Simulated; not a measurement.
# What other settings do to the phonons of SiGe (model cell, started as layered BN type)

Wanted: the effect of changed and faulty phonon settings on SiGe (model cell, started as layered BN type).

Method: DFT PBEsol, scalar-relativistic, plane waves, PAW.

The structure was built from a prototype and need not be the compound's stable phase.

### 1. The starting structure

Symmetry: P6_3/mmc, No. 194, hexagonal system. The conventional cell has a = 4.220 Å, b = 4.220 Å, c = 5.360 Å, α = 90.00°, β = 90.00°, γ = 120.00°. Nearest to Si lie 5 Ge at 2.44 to 2.68 Å. Nearest to Ge lie 5 Si at 2.44 to 2.68 Å. Farther neighbours are not listed.

### 2. Linear response at the zone centre

The cell comes from relaxations at this level that are not shown. The zone centre comes first: it holds the modes that light can see, as far as symmetry allows. No field response is asked, since the mesh shows no gap.

input.yaml

```yaml
crystal:
  lattice:
    - [4.2200806046, -3.1855e-06, 0.0]
    - [-2.1100375436, 3.6546986023, 0.0]
    - [0.0, 0.0, 5.3603301693]
  atoms:
    - { symbol: Si, position: [0.3333333333, 0.6666666667, 0.25] }
    - { symbol: Si, position: [0.6666666667, 0.3333333333, 0.75] }
    - { symbol: Ge, position: [0.6666666667, 0.3333333333, 0.25] }
    - { symbol: Ge, position: [0.3333333333, 0.6666666667, 0.75] }
kpoints:
  mp_grid: { grid: [12, 12, 8] }
hamiltonian:
  xc: pbesol
scf:
  occupations: { method: methfessel_paxton, width: 0.15 }
output:
  eigenvalues: true
phonons:
  method: dfpt
```

Started as:

```sh
> dft run input.yaml --threads 4 --pin off --max-ram 7168MiB --backend cpu --events-out ev --progress --plain --runs-dir out
```

Numbers of over 12 decimals in the logs are rounded to 6 here.

The program printed:

```text
Engine: dft, aarch64-unknown-linux-gnu
Pseudopotentials: kind: paw
Pseudopotential: Si, paw, valence charge 4, recommended cutoff 420 eV (normal), Si.paw
Pseudopotential: Ge, paw, valence charge 14, recommended cutoff 420 eV (normal), Ge.paw
Functional definition: PBEsol
  exchange = pbesol_x
  correlation = pbesol_c
Crystal: 4 atoms, lattice volume = 82.673 Å³
Basis set: ecut = 420 eV, 1595 PW (Γ), exchange–correlation on 60×60×72 points (8 copies of the dense FFT grid, shifted against one another)
Bands: 22, of which v1, the nominal top of the filled ones, is band 18 counted from 1 (17 counted from 0)
Symmetry: 24 space group operations
k-points: 320 of 1152 (irreducible under 2 space group operations, time reversal used)
Non-local potential: Si, projectors of the file, l = 0: 2, l = 1: 2, l = 2: 2
Non-local potential: Ge, projectors of the file, l = 0: 2, l = 1: 2, l = 2: 3, l = 3: 1
PAW form: soft (Blöchl's): semilocal exchange-correlation on the pseudo side does not see the compensation charge
PAW frozen core: Si, regenerated for the run's functional, and the local potential with it (the file was generated under x = pbe(κ = 0.804, μ = 0.219515), c = pbe(β = 0.066725))
PAW frozen core: Ge, regenerated for the run's functional, and the local potential with it (the file was generated under x = pbe(κ = 0.804, μ = 0.219515), c = pbe(β = 0.066725))
PAW one-centre angular grid: Si, 110 points (default); XC on 64 Gauss nodes
PAW one-centre angular grid: Ge, 590 points (default); XC on 64 Gauss nodes
Initial density: superposition of atomic densities (neutral atoms: chi_scale 0, normalization atom), corrected by the library's trained network
Initial wavefunctions: pseudopotential atomic-orbital guess
Functional: x = pbesol(κ = 0.804, μ = 0.123457), c = pbesol(β = 0.046)
SCF iter   1: F=—  HF=-9748.615926 eV  |F-HF|=—  |Δ(HF+E_count)|=         —  Δρ=4.20e-3  dr2=1.78e-2  ethr=1.77e-3  ⟨swp⟩=5.3  Hψ=31984  notcnv=0
preconditioner: auto → LDOS  [metal: Δε(μ)=0.005 eV  Ē_g=18.322 eV  σ=0.150 eV  W_gap=0.03  n_scr=22 (ndim 8)  ℏωp=24.5 eV  f_vac=0.020  D(μ)=1.60/eV (n_scr^D=8)  β→1.0]
SCF iter   2: F=—  HF=-9748.608681 eV  |F-HF|=—  |Δ(HF+E_count)|=   7.25e-3  S|Δr|=    0.00e0  Δρ=1.22e-3  dr2=4.76e-4  ethr=4.94e-5  ⟨swp⟩=2.0  Hψ=12213  notcnv=0
SCF iter   3: F=—  HF=-9748.608965 eV  |F-HF|=—  |Δ(HF+E_count)|=   2.84e-4  S|Δr|=    0.00e0  Δρ=4.26e-4  dr2=8.26e-5  ethr=1.32e-6  ⟨swp⟩=2.0  Hψ=12806  notcnv=0
SCF iter   4: F=—  HF=-9748.608893 eV  |F-HF|=—  |Δ(HF+E_count)|=   7.15e-5  S|Δr|=    0.00e0  Δρ=1.36e-4  dr2=1.36e-5  ethr=2.29e-7  ⟨swp⟩=2.0  Hψ=12808  notcnv=0
SCF iter   5: F=—  HF=-9748.608884 eV  |F-HF|=—  |Δ(HF+E_count)|=   9.12e-6  S|Δr|=    0.00e0  Δρ=5.33e-5  dr2=2.23e-6  ethr=3.77e-8  ⟨swp⟩=2.4  Hψ=11301  notcnv=0
SCF iter   6: F=—  HF=-9748.608883 eV  |F-HF|=—  |Δ(HF+E_count)|=   8.27e-7  S|Δr|=    0.00e0  Δρ=1.15e-5  dr2=8.88e-8  ethr=6.19e-9  ⟨swp⟩=2.0  Hψ=12804  notcnv=0
SCF iter   7: F=—  HF=-9748.608883 eV  |F-HF|=—  |Δ(HF+E_count)|=   6.78e-8  S|Δr|=    0.00e0  Δρ=1.08e-6  dr2=8.21e-10  ethr=2.47e-10  ⟨swp⟩=2.0  Hψ=12806  notcnv=0
SCF iter   8: F=-9748.608883 eV  HF=-9748.608883 eV  |F-HF|=3.64e-12  |Δ(HF+E_count)|=  5.13e-10  S|Δr|=    0.00e0  Δρ=7.39e-8  dr2=3.13e-12  ethr=1.00e-12  ⟨swp⟩=4.8  Hψ=38656  notcnv=0
SCF 1 converged in 8 iterations: F = -9748.608883 eV  dr2 = 3.13e-12
  greatest PAW one-centre occupation: 0.998 electrons in one spin orbital (limit 2), on the Ge atom at site 3 (counted from 0), in its partial waves of l = 2
DFPT response loops at Γ: preconditioner auto → Kerker (q_TF=auto, 2.375 Å⁻¹) (partly filled bands, converged f_vac=0.017); β = 1.00, the filter's whole step (`scf.mixing.beta` (0.50) is not read by the response loops under this deck's `scf.mixing.preconditioner`; to damp them name `kerker` or `kerker_dos`, under which they read `scf.mixing.beta`, and type it under 1.00, their step now; both keys bind the ground state too); Broyden in place of MSR1
SCF converged after 8 iterations
Stability not checked: this state was not tested for a lower state beside it, because cold or Methfessel-Paxton smearing, or corrected tetrahedra, fill the levels in a way that the test cannot read (fill_not_monotonic; see scf.lower_state_search)
Free energy (F): -9748.608883 eV
Harris-Foulkes:  -9748.608883 eV  (|F-HF|=3.64e-12)
Internal energy: -9748.607985 eV  (E = F + TS)
E sigma→0 (E₀):  -9748.608659 eV
Entropy (-TS):   -0.000898 eV (-0.225 meV/atom)
Fermi energy:    7.611085 eV
--- Per-component energies (eV) ---
  E_band       = -295.542508
  E_kinetic    = 302.020486
  E_local      = -5257.874838  (includes V_loc(G=0)·N_el)
  E_nonlocal   = 890.670222
  E_hartree    = 2310.126932
  E_xc         = -259.341026
  E_vxc        = -223.044737  (∫ρ·V_xc dr)
  E_paw        = -4953.559053  (= ΣΔE_a)
  E_vpaw       = -627.568074  (= ΣTr[D̂ρ^β])
  E_aug_tail   = 0.000641  (compensation charges beyond the density's cutoff)
  E_ewald      = -2782.550343
  E_core_change = 1.898994  (= ΣΔE_core)
  E_smearing   = -0.000898  (= −TS)
  E_closure    = -0.000000  (closes the sum)
  Σ components = -9748.608883   (vs F -9748.608883, Δ=0.00e0)
--- Band table (eV; the first three rows and the last of 320) ---
  k-point 0: bands = [... 14 lower, 4.8881, 4.8881, 7.6339, 7.6339, 8.5742, 9.0999, 9.0999, 9.2331]
  k-point 1: bands = [... 14 lower, 4.9568, 4.9568, 7.4510, 7.4510, 7.7225, 9.1713, 9.1713, 10.2197]
  k-point 2: bands = [... 14 lower, 5.1606, 5.1606, 6.7509, 7.0021, 7.0021, 9.3851, 9.3851, 10.7426]
  k-point 319: bands = [... 14 lower, 3.7810, 3.7810, 8.3592, 8.3592, 9.3080, 9.3080, 11.2133, 11.2133]
--- Phonons (Γ-DFPT): 4 representative perturbations + reference, on 320 of 1152 k-points (Σ response iterations 12) ---
  k mesh reduced under 2 symmetry operations, with k and −k counted as one. Each operation leaves every solved perturbation unchanged. A smaller set is not used because it would not reduce the number of displacements times k-points to solve
  ASR residual: 2.169e-5 → 0.000e0 eV/Å²; symmetrization residual: 1.002e-4 eV/Å²
  ASR residual per site (eV/Å²): 1.37e-5 1.37e-5 2.17e-5 2.17e-5
  Γ frequencies (cm⁻¹): 0.00 0.00 0.00 60.80 60.99 60.99 80.13 80.65 350.26 350.26 370.33 370.33
  non-analytic LO–TO correction: not included (Born effective charges unavailable; polar crystals: no LO–TO splitting at Γ)
```

Wall time 62 s (4 threads of Arm Neoverse V2, shared host); peak memory 2.2 GiB; 3.8 min of CPU time.

This step gave:

| Property | Result |
| --- | --- |
| volume per atom | 20.67 Å³ |
| gap on the k-mesh | 0 eV |
| sum-rule residual before enforcement | 2.17e-5 eV/Å² |
| point group | 6/mmm |
| highest optical mode at the zone centre (no LO-TO term) | 370.3 cm⁻¹ |
| lowest optical zone-centre mode | 60.8 cm⁻¹ |

Patterns of degenerate modes are one choice out of their space. Modes at Γ, with each element's share of the kinetic energy:

| mode | frequency (cm⁻¹) | symmetry | Si % | Ge % |
| --- | --- | --- | --- | --- |
| 1 | 0.0 | acoustic | 28 | 72 |
| 2 | 0.0 | acoustic | 28 | 72 |
| 3 | 0.0 | acoustic | 28 | 72 |
| 4 | 60.8 | B1g | 12 | 88 |
| 5 | 61.0 | E2g | 27 | 73 |
| 6 | 61.0 | E2g | 27 | 73 |
| 7 | 80.1 | A2u | 72 | 28 |
| 8 | 80.7 | B1g | 88 | 12 |
| 9 | 350.3 | E1u | 72 | 28 |
| 10 | 350.3 | E1u | 72 | 28 |
| 11 | 370.3 | E2g | 73 | 27 |
| 12 | 370.3 | E2g | 73 | 27 |

Displacements in mode 4 (60.8 cm⁻¹), the largest set to 1:
```
Si1  0.00  0.00  0.59
Si2  0.00  0.00 -0.59
Ge3  0.00  0.00  1.00
Ge4  0.00  0.00 -1.00
```

Displacements in mode 9 (350.3 cm⁻¹), the largest set to 1:
```
Si1  1.00  0.00  0.00
Si2  1.00  0.00  0.00
Ge3 -0.39  0.00  0.00
Ge4 -0.39  0.00  0.00
```

Before it was imposed, the acoustic sum rule was missed by 2.2e-5 eV/Å². Small misses are needed for a sound result but don't prove that mesh and cutoff are converged. The lowest optical mode is real, 60.8 cm⁻¹.

### 3. Phonons on a q mesh

The mesh has a single point along some directions, so zone-edge points there are not solved. Linear response on a 2×2×1 q mesh gives force constants as far as a supercell of that size would.

input.yaml: that of step 2 with these lines changed.

```diff
@@ -20 +20,9 @@
   method: dfpt
+  qmesh: [2, 2, 1]
+  temperatures: { t_max: 1000, t_step: 50 }
+  qpath:
+    path:
+      - [[0.0, 0.0, 0.0], [0.5, 0.0, 0.0], [0.33333333, 0.33333333, 0.0], [0.0, 0.0, 0.0], [0.0, 0.0, 0.5], [0.5, 0.0, 0.5], [0.33333333, 0.33333333, 0.5], [0.0, 0.0, 0.5]]
+      - [[0.5, 0.0, 0.5], [0.5, 0.0, 0.0]]
+      - [[0.33333333, 0.33333333, 0.5], [0.33333333, 0.33333333, 0.0]]
+    npoints: 10
```

The program printed:

```text
[...]
Crystal: 4 atoms, lattice volume = 82.673 Å³
Basis set: ecut = 420 eV, 1595 PW (Γ), exchange–correlation on 60×60×72 points (8 copies of the dense FFT grid, shifted against one another)
Bands: 22, of which v1, the nominal top of the filled ones, is band 18 counted from 1 (17 counted from 0)
Symmetry: 24 space group operations
k-points: 95 of 1152
[...]
SCF iter   1: F=—  HF=-9748.615923 eV  |F-HF|=—  |Δ(HF+E_count)|=         —  Δρ=4.20e-3  dr2=1.78e-2  ethr=1.77e-3  ⟨swp⟩=5.3  Hψ=9487  notcnv=0
[...]
SCF iter   8: F=-9748.608883 eV  HF=-9748.608883 eV  |F-HF|=7.28e-12  |Δ(HF+E_count)|=  5.73e-10  S|Δr|=    0.00e0  Δρ=7.79e-8  dr2=3.36e-12  ethr=1.00e-12  ⟨swp⟩=4.7  Hψ=11532  notcnv=0
SCF 1 converged in 8 iterations: F = -9748.608883 eV  dr2 = 3.36e-12
[...]
phonons: the bands overlap, so this run is a metal and interpolates without the dipole-dipole term. If the crystal is really an insulator or semiconductor, its LO-TO splitting is missing
NSCF: frozen V_eff on 95 k-points
[...]
DFPT response loops at q = (0, 0, 0) (fractional): preconditioner auto → Kerker (q_TF=auto, 2.375 Å⁻¹) (partly filled bands, converged f_vac=0.017); β = 1.00, the filter's whole step (`scf.mixing.beta` (0.50) is not read by the response loops under this deck's `scf.mixing.preconditioner`; to damp them name `kerker` or `kerker_dos`, under which they read `scf.mixing.beta`, and type it under 1.00, their step now; both keys bind the ground state too); Broyden in place of MSR1
[...]
SCF converged after 8 iterations
[...]
Free energy (F): -9748.608883 eV
[...]
Internal energy: -9748.607985 eV  (E = F + TS)
E sigma→0 (E₀):  -9748.608659 eV
Entropy (-TS):   -0.000898 eV (-0.225 meV/atom)
Fermi energy:    7.611085 eV
[...]
--- Band table (eV; the first three rows and the last of 95) ---
  k-point 0: bands = [... 14 lower, 4.8881, 4.8881, 7.6339, 7.6339, 8.5742, 9.0999, 9.0999, 9.2331]
  k-point 1: bands = [... 14 lower, 4.9568, 4.9568, 7.4510, 7.4510, 7.7225, 9.1713, 9.1713, 10.2197]
  k-point 2: bands = [... 14 lower, 5.1606, 5.1606, 6.7509, 7.0021, 7.0021, 9.3851, 9.3851, 10.7426]
  k-point 94: bands = [... 14 lower, 3.3724, 3.3724, 8.9992, 8.9992, 9.1722, 9.1722, 11.8920, 11.8920]
--- Phonons (Γ-DFPT): 4 representative perturbations + reference (Σ response iterations 12) ---
  ASR residual: 4.045e-5 → 0.000e0 eV/Å²; symmetrization residual: 3.175e-6 eV/Å²
  ASR residual per site (eV/Å²): 1.30e-5 1.30e-5 4.05e-5 4.05e-5
[...]
--- Phonons (arbitrary-q DFPT): 2 irreducible q on the 2×2×1 mesh ---
  q = [0.0000, 0.0000, 0.0000] (star 1, of the zone-centre solve; hermiticity 6.47e-7, symmetrization 5.27e-8): -0.00 0.00 0.00 60.80 60.99 60.99 80.13 80.65 350.25 350.25 370.33 370.33
  q = [0.0000, -0.5000, 0.0000] (star 3, 6 solved perturbations in 1910 linear systems a pass and spin channel, the states on 370 of 1152 k-point pairs; hermiticity 9.23e-7, symmetrization 3.21e-7): 40.07 61.48 64.97 76.76 95.12 96.74 171.91 183.28 274.21 294.56 324.23 343.02
  sum rule: each row above includes the acoustic sum rule's correction from the zone centre's row sums; it moved no ω² by more than (0.39 cm⁻¹)²
  mesh force constants: q→R imaginary residual 1.97e-17; ASR residual 4.045e-5 → 0.000e0 eV/Å²; symmetrization residual 8.882e-15 eV/Å²
  interpolated dispersion: 93 rows × 12 modes
  density of states and harmonic sums: on the 18×18×12 q-mesh, interpolated from the force constants of a 2×2×1 supercell (no non-analytic term)
  largest difference from the sums on the solved wave vectors: F 1.66e-1 eV, S 2.31e-4 and C_V 6.46e-5 eV/K
  zero-point energy: 0.124085 eV/cell   skipped modes (ω ≤ 0): 3   left out of the sums: 6.43e-5 of the cell's modes: C_V's classical limit lies that fraction below 3 k_B per atom; for a crystal, a wire or a layer, F and S can be off by more, and a phonons.interpolated_qmesh denser along its periods is the remedy for the sampling
```

It took 2.1 min on 4 threads; peak memory 1.8 GiB.

This step gave:

| Quantity | Value |
| --- | --- |
| sum-rule residual before enforcement | 4.05e-5 eV/Å² |
| lowest mode on the q mesh (acoustic modes at Γ apart) | 40.07 cm⁻¹ |
| highest frequency at a solved wavevector (no LO-TO term at Γ) | 370.3 cm⁻¹ |

Frequencies (cm⁻¹) solved at each irreducible wavevector; negative means imaginary. Frequencies by wavevector, by row:

| q in reciprocal lattice units | star | mode 1 | mode 2 | mode 3 | mode 4 | mode 10 | mode 11 | mode 12 |
| --- | --- | --- | --- | --- | --- | --- | --- | --- |
| 0 0 0 | 1 | 0 | 0 | 0 | 60.8 | 350.2 | 370.3 | 370.3 |
| 0 -0.5 0 | 3 | 40.1 | 61.5 | 65 | 76.8 | 294.6 | 324.2 | 343 |

Symmetry leaves 2 wavevectors to solve. The lowest mode among them, the acoustic zeros apart, lies at q = (0, -0.5, 0) and is real, 40.1 cm⁻¹.

### 4. Test: Fermi-Dirac smearing 1 eV

The change under test: Fermi-Dirac smearing 1 eV. Smearing changes how the states near the Fermi level or the gap screen a displacement. Against the base run the input also has a cap on SCF iterations.

input.yaml: that of step 3 with these lines changed.

```diff
@@ -15,3 +15,4 @@
 scf:
-  occupations: { method: methfessel_paxton, width: 0.15 }
+  occupations: { method: fermi_dirac, width: 1.0 }
+  max_iter: 90
 output:
```

The program printed:

```text
band count auto-derived: 35 (N_el = 36.0; filled up to band 18; 22 by the electrons, moments and atoms)
Engine: dft, aarch64-unknown-linux-gnu
Pseudopotentials: kind: paw
Pseudopotential: Si, paw, valence charge 4, recommended cutoff 420 eV (normal), Si.paw
Pseudopotential: Ge, paw, valence charge 14, recommended cutoff 420 eV (normal), Ge.paw
Functional definition: PBEsol
  exchange = pbesol_x
  correlation = pbesol_c
Crystal: 4 atoms, lattice volume = 82.673 Å³
Basis set: ecut = 420 eV, 1595 PW (Γ), exchange–correlation on 60×60×72 points (8 copies of the dense FFT grid, shifted against one another)
Bands: 35, of which v1, the nominal top of the filled ones, is band 18 counted from 1 (17 counted from 0)
Symmetry: 24 space group operations
k-points: 95 of 1152
Non-local potential: Si, projectors of the file, l = 0: 2, l = 1: 2, l = 2: 2
Non-local potential: Ge, projectors of the file, l = 0: 2, l = 1: 2, l = 2: 3, l = 3: 1
PAW form: soft (Blöchl's): semilocal exchange-correlation on the pseudo side does not see the compensation charge
PAW frozen core: Si, regenerated for the run's functional, and the local potential with it (the file was generated under x = pbe(κ = 0.804, μ = 0.219515), c = pbe(β = 0.066725))
PAW frozen core: Ge, regenerated for the run's functional, and the local potential with it (the file was generated under x = pbe(κ = 0.804, μ = 0.219515), c = pbe(β = 0.066725))
PAW one-centre angular grid: Si, 110 points (default); XC on 64 Gauss nodes
PAW one-centre angular grid: Ge, 590 points (default); XC on 64 Gauss nodes
Initial density: superposition of atomic densities (neutral atoms: chi_scale 0, normalization atom), corrected by the library's trained network
Initial wavefunctions: pseudopotential atomic-orbital guess
Functional: x = pbesol(κ = 0.804, μ = 0.123457), c = pbesol(β = 0.046)
SCF iter   1: F=—  HF=-9751.441991 eV  |F-HF|=—  |Δ(HF+E_count)|=         —  Δρ=3.65e-3  dr2=1.70e-2  ethr=1.77e-3  ⟨swp⟩=6.3  Hψ=15049  notcnv=0
preconditioner: auto → LDOS  [metal: Δε(μ)=0.066 eV  Ē_g=23.690 eV  σ=1.000 eV  W_gap=0.02  n_scr=22 (ndim 8)  ℏωp=24.5 eV  f_vac=0.020  D(μ)=1.72/eV (n_scr^D=8)  β→1.0]
SCF iter   2: F=—  HF=-9751.437956 eV  |F-HF|=—  |Δ(HF+E_count)|=   4.03e-3  Δρ=1.40e-3  dr2=9.72e-4  ethr=4.74e-5  ⟨swp⟩=2.5  Hψ=5493  notcnv=0
SCF iter   3: F=—  HF=-9751.438296 eV  |F-HF|=—  |Δ(HF+E_count)|=   3.39e-4  Δρ=7.84e-4  dr2=3.31e-4  ethr=2.70e-6  ⟨swp⟩=2.0  Hψ=5230  notcnv=0
SCF iter   4: F=—  HF=-9751.437862 eV  |F-HF|=—  |Δ(HF+E_count)|=   4.34e-4  Δρ=1.65e-4  dr2=2.04e-5  ethr=9.20e-7  ⟨swp⟩=2.0  Hψ=5120  notcnv=0
SCF iter   5: F=—  HF=-9751.437861 eV  |F-HF|=—  |Δ(HF+E_count)|=   1.22e-6  Δρ=1.93e-5  dr2=3.75e-7  ethr=5.66e-8  ⟨swp⟩=2.0  Hψ=5220  notcnv=0
SCF iter   6: F=—  HF=-9751.437862 eV  |F-HF|=—  |Δ(HF+E_count)|=   7.27e-7  Δρ=3.64e-6  dr2=9.23e-9  ethr=1.04e-9  ⟨swp⟩=2.3  Hψ=4707  notcnv=0
SCF iter   7: F=—  HF=-9751.437862 eV  |F-HF|=—  |Δ(HF+E_count)|=   3.84e-9  Δρ=4.70e-7  dr2=8.27e-11  ethr=2.56e-11  ⟨swp⟩=2.0  Hψ=5386  notcnv=0
SCF iter   8: F=-9751.437862 eV  HF=-9751.437862 eV  |F-HF|=5.46e-12  |Δ(HF+E_count)|=  5.46e-11  Δρ=2.38e-8  dr2=2.73e-13  ethr=1.00e-12  ⟨swp⟩=6.3  Hψ=14436  notcnv=0
SCF 1 converged in 8 iterations: F = -9751.437862 eV  dr2 = 2.73e-13
[...]
phonons: the bands overlap, so this run is a metal and interpolates without the dipole-dipole term. If the crystal is really an insulator or semiconductor, its LO-TO splitting is missing
NSCF: frozen V_eff on 95 k-points
WARN: eigensolver did not converge in 2 slots of this pass, the one above among them; of largest residual over every band (k=33): 1 band(s) unlocked (lowest unlocked band 34, counted from 0; max residual 2.45e-5 eV among the unlocked bands, 2.45e-5 eV over every band); of lowest unlocked band (k=33): band 34
NSCF: frozen V_eff on 370 k-points
DFPT response loops at q = (0, 0, 0) (fractional): preconditioner auto → Kerker (q_TF=auto, 2.375 Å⁻¹) (partly filled bands, converged f_vac=0.012); β = 1.00, the filter's whole step (`scf.mixing.beta` (0.50) is not read by the response loops under this deck's `scf.mixing.preconditioner`; to damp them name `kerker` or `kerker_dos`, under which they read `scf.mixing.beta`, and type it under 1.00, their step now; both keys bind the ground state too); Broyden in place of MSR1
```

It took 60 s on 4 threads; peak memory 2 GiB.

The run was cut off at the time limit after its SCF cycle had converged; no result of it is taken.

The program's message: “Warning: RAYON”

The fault put into the input: a smearing of electronvolts.

(Continued in part 2 of 2.)

[Logs are printed without paths, hosts, clocks, repeated set-up lines and the standing remarks that a program may print on its own settings, such as how far it seeks lower states.]

[Hosts, paths, dates, database ids (printed as entryN), source tags and the programs' standing remarks are cut or masked in the printed files.]
